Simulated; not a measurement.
# AsP (buckled honeycomb monolayer): the gap up the ladder of methods, part 2 of 2

Aim: the gap of AsP (buckled honeycomb monolayer) at several levels of theory on one structure, with the time that each takes.

Density functionals, hybrids and G0W0, plane waves, PAW. Known limits of the many-body steps: not at the basis limit; coarse mesh for a sheet; no spin-orbit coupling.

So far. Step 4 (HSE06 on the 6×6×1 mesh): The gap stands +0.75 eV against PBEsol. Step 5 (PBE0 on the 6×6×1 mesh): The gap stands +1.42 eV against PBEsol.

In doubt: masses and optical values from hybrid runs of this build are listed as unsure (step 7), which bears on the screening that GW takes from such a start.

## Step 6: G0W0@PBEsol, 6×6×1 mesh, 501 empty bands, screening to 90 eV, PAW set soft_1 files

G0W0 replaces the xc potential by the self-energy, built once from these orbitals. Only a window of levels is corrected, while the sums run over the empty bands that the input names. This step takes PAW set soft_1 files.

This step: G0W0 on PBEsol, plane waves, PAW; PAW set soft_1.

File input.yaml:

```yaml
crystal:
  lattice:
    - [3.4011980971, 0.0, 0.0]
    - [-1.7005990485, 2.9455239554, 0.0]
    - [0.0, 0.0, 25.8]
  atoms:
    - { symbol: P, position: [0.3333333333, 0.6666666667, 0.4744223159] }
    - { symbol: As, position: [0.6666666667, 0.3333333333, 0.5255776841] }
  periodic: [true, true, false]
kpoints:
  mp_grid: { grid: [6, 6, 1] }
hamiltonian:
  xc: pbesol
  pseudopotentials: { kind: paw, paw: { folder: soft_1 }, xc_functional: pbe }
scf:
  occupations: { method: fixed }
  convergence: { dr2_threshold: 1.0e-10 }
gw:
  n_empty_bands: 501
  ecut_chi: 90.0
  qp_bands: [v2, c2]
  qp_kpoints: band_edges
  screening: { model: contour_deformation }
```

Command:

```console
$ dft run input.yaml --threads 4 --pin off --max-ram 17510MiB --backend cpu --events-out ev --progress --plain --runs-dir out
```

Numbers of over 12 decimals in the logs are rounded to 6 here.

The program printed:

```text
[...]
Crystal: 2 atoms, lattice volume = 258.472 Å³
Basis set: ecut = 420 eV, 5091 PW (Γ)
Bands: 14, of which v1, the nominal top of the filled ones, is band 10 counted from 1 (9 counted from 0)
Symmetry: 6 space group operations
[...]
k-points: 7 of 36 (time reversal used)
[...]
1    12     -1.1341    -9.4624    -4.5383   -14.6310  0.6970    -0.4938    -0.5039  root
[...]
6     9     -7.7266   -16.0877     1.8849   -13.5692  0.7006    -8.3806    -8.3602  root
     6    10     -7.6505   -15.9848     2.0688   -13.2729  0.6828    -8.3089    -8.2936  root
     6    11     -3.7905    -7.4135    -3.3764   -11.2859  0.7439    -3.2888    -3.2945  root
     6    12     -0.7656    -7.2631    -4.2779   -12.0243  0.7250    -0.2699    -0.2823  root
[key lines of the parts left out:]
SCF converged after 12 iterations
Free energy (F): -5552.786890 eV
Fermi energy:    -5.702787 eV
```

It took 3.4 min on 4 threads of Arm Neoverse V1, shared host; peak memory 4.3 GiB; 13 min of CPU time.

Numbers from this step:

| Item | Value |
| --- | --- |
| bands summed | 511 |
| plane waves in the screening matrix | 513 |
| G0W0 gap on the mesh | 2.714 eV |
| k of the valence top | 0, 0, 0 |
| k of the conduction bottom | 0, 0.3333, 0 |
| starting gap on the mesh | 1.678 eV |
| least direct G0W0 gap on the computed points | 3.455 eV |

The gap on the mesh goes from 1.68 eV to 2.71 eV, a correction of +1.04 eV. Between the two edge states, bare exchange in place of the xc potential would open the gap by 5.25 eV, and correlation takes back 4.22 eV.

## Step 7: G0W0@HSE06, 6×6×1 mesh, 232 empty bands, screening to 54 eV, PAW set soft_1 files

One-shot GW remembers its start. Another functional's orbitals and levels show by how much. Bands and cutoff are not those of the step before, so part of the change comes from them.

This step: G0W0 on HSE06, plane waves, PAW; PAW set soft_1.

input.yaml, the sections that differ from step 6:

```yaml
hamiltonian:
  xc: hse06
  pseudopotentials: { kind: paw, paw: { folder: soft_1 } }
scf:
  occupations: { method: fixed }
gw:
  n_empty_bands: 232
  ecut_chi: 54.0
  qp_bands: [v2, c2]
  qp_kpoints: band_edges
  screening: { model: contour_deformation }
# crystal, kpoints: as in step 6
```

The program printed:

```text
[...]
Crystal: 2 atoms, lattice volume = 258.472 Å³
Basis set: ecut = 420 eV, 5091 PW (Γ)
Bands: 14, of which v1, the nominal top of the filled ones, is band 10 counted from 1 (9 counted from 0)
Symmetry: 6 space group operations
[...]
k-points: 7 of 36 (time reversal used)
[...]
1    11     -2.7229    -8.7587    -3.3216   -12.7109  0.7762    -2.0850    -2.0923  root
     1    12     -0.5872    -9.2529    -3.9408   -13.8304  0.7351     0.0554     0.0495  root
[...]
6     9     -8.3445   -16.1409     1.8829   -14.0960  0.7439    -8.5071    -8.5065  root
     6    10     -8.3254   -16.0494     2.0339   -13.8745  0.7331    -8.4670    -8.4665  root
     6    11     -3.4754    -7.1519    -3.0498   -10.7116  0.7807    -2.9612    -2.9655  root
     6    12     -0.2620    -6.9099    -3.7107   -11.0434  0.7469     0.1593     0.1607  root
[key lines of the parts left out:]
Free energy (F): -5613.248715 eV
Fermi energy:    -6.134798 eV
```

Run time: 2.5 min. Hardware: 4 threads; peak memory 1.6 GiB; 9.1 min of CPU time.

Numbers from this step:

```
bands summed                                 : 242
plane waves in the screening matrix          : 211
G0W0 gap on the mesh                         : 3.030 eV
k of the valence top                         : 0, 0, 0
k of the conduction bottom                   : 0, 0.3333, 0
starting gap on the mesh                     : 2.424 eV
least direct G0W0 gap on the computed points : 3.879 eV
```

Against the run with 6×6×1 mesh, 501 empty bands, screening to 90 eV, PAW set soft_1 files on PBEsol, the gap moves by +0.32 eV, while the start moved by +0.75 eV.

## Step 8: Gap and cost by level

Times are wall times on 4 threads of Arm Neoverse V1, shared host, good to a factor of about two. G0W0 rows are gaps on the mesh, lowered by the amount that the mesh misses the start's edges, a rough step that assumes the same correction there, and left as they are where G0W0 moved an edge. Each GW time includes its own self-consistent start, and the row with a band path holds that path's cost.

| level | mesh | empty bands, cutoff | gap (eV) | least direct gap (eV) | time |
| --- | --- | --- | --- | --- | --- |
| PBEsol | 6×6×1 | - | 1.68 | 2.15 | 2.2 s |
| PBEsol+SOC | 9×9×1 | - | 1.59 | 2.10 | 16 s |
| HSE06 | 6×6×1 | - | 2.42 | 2.99 | 44 s |
| PBE0 | 6×6×1 | - | 3.10 | 3.68 | 44 s |
| G0W0@PBEsol | 6×6×1 | 501, 90 eV | 2.71 | - | 3.4 min |
| G0W0@HSE06 | 6×6×1 | 232, 54 eV | 3.03 | - | 2.5 min |

## Step 9: Outcome

| Item | Value |
| --- | --- |
| PBEsol | 1.68 eV |
| PBEsol+SOC | 1.59 eV |
| HSE06 | 2.42 eV |
| PBE0 | 3.10 eV |
| G0W0@PBEsol | 2.71 eV (511 bands) |
| G0W0@HSE06 | 3.03 eV (242 bands) |
| how G0W0 is read | gap on the mesh, lowered by the amount that the mesh misses the start's edges, a rough step that assumes the same correction there |
| known limits | not at the basis limit; coarse mesh for a sheet; no spin-orbit coupling |

In words: No functional comes within 0.25 eV of G0W0@PBEsol. Of the functionals, HSE06 lies nearest G0W0@PBEsol (−0.29 eV), at 0.22 times its time. The G0W0 values span 0.32 eV over their starting points, which themselves span 0.75 eV; the highest and lowest are at different counts of bands, so the spread is not like for like. PBE0 lies 0.67 eV above HSE06, from the long-range exchange that HSE06 screens away. Spin-orbit coupling changes the PBEsol gap by −0.09 eV; only rows marked SOC hold it. The G0W0 rows differ in bands and cutoff, so their differences hold a basis part of either sign. Bands and cutoff are finite, so the gap is not at the basis limit. The miss can reach some tenths of an eV and take either sign; the mesh is an error of its own. The mesh in the plane is coarse for a sheet; gap and any exciton binding can still move on denser ones.

[Paths, hosts, dates, memory and timing lines, banners, echoed tables and standing remarks are left out of the program output.]

[Logs are printed without paths, hosts, clocks, repeated set-up lines and the standing remarks that a program may print on its own settings, such as how far it seeks lower states.]

[Runs of the session that timed out or met a known fault of the program may be left out.]

[Cells called generated may have been cut or substituted from an entry of the Crystallography Open Database or the Materials Project.]

[Hosts, paths, dates, database ids (printed as entryN), source tags and the programs' standing remarks are cut or masked in the printed files.]
